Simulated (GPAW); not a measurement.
Computed results, one entry a study.

## H/Rh(111): work function by functional and basis

The cell holds 5 atoms: 4 Rh and 1 H. Its edges and angles: a = 2.687 Å, b = 2.687 Å, c = 25.347 Å, α = 90.0°, β = 90.0°, γ = 60.0°. Vacuum lies along c.

```xyz
5
Lattice="2.6870 0.0000 0.0000 1.3435 2.3270 0.0000 0.0000 0.0000 25.3475" Properties=species:S:1:pos:R:3
Rh    0.0000    0.0000    9.0000
Rh    1.3435    0.7757   11.1939
Rh    2.6870    1.5513   13.3990
Rh    0.0000    0.0000   15.6612
H     1.3435    0.7757   16.6539
```

```yaml
method: GPAW, PAW setups; slab in vacuum (and 2 further levels or steps)
program: GPAW 26.7.0
settings_of_one_run: mode pw, cutoff 500 eV, PBE, k mesh (13, 13), fermi-dirac smearing, smearing width 0.1 eV, nbands 160, dipole on, probe 6.8 Å
cost: 10 runs, 74 min in all on 1 thread of Arm Neoverse V2, shared host (the runs of this entry)
notes: The in-plane lattice was kept as typed, which isn’t the functional’s own and leaves some strain; spin-orbit coupling and temperature are left out.
work_function_upper_and_lower_face: 5.138 and 5.147 eV
dipole_along_the_normal: 3.1e-5 e Å, near the numerical noise
```

With plane waves and PBE the work function is 5.14 eV on the upper face and 5.15 eV on the lower. Over the sound runs of the table the upper face's work function spans 5.024 (RPBE) to 5.459 eV (vdW-DF2).

[Logs are printed without paths, hosts, clocks, repeated set-up lines and the standing remarks that a program may print on its own settings, such as how far it seeks lower states.]

[Hosts, paths, dates, database ids (printed as entryN), source tags and the programs' standing remarks are cut or masked in the printed files.]
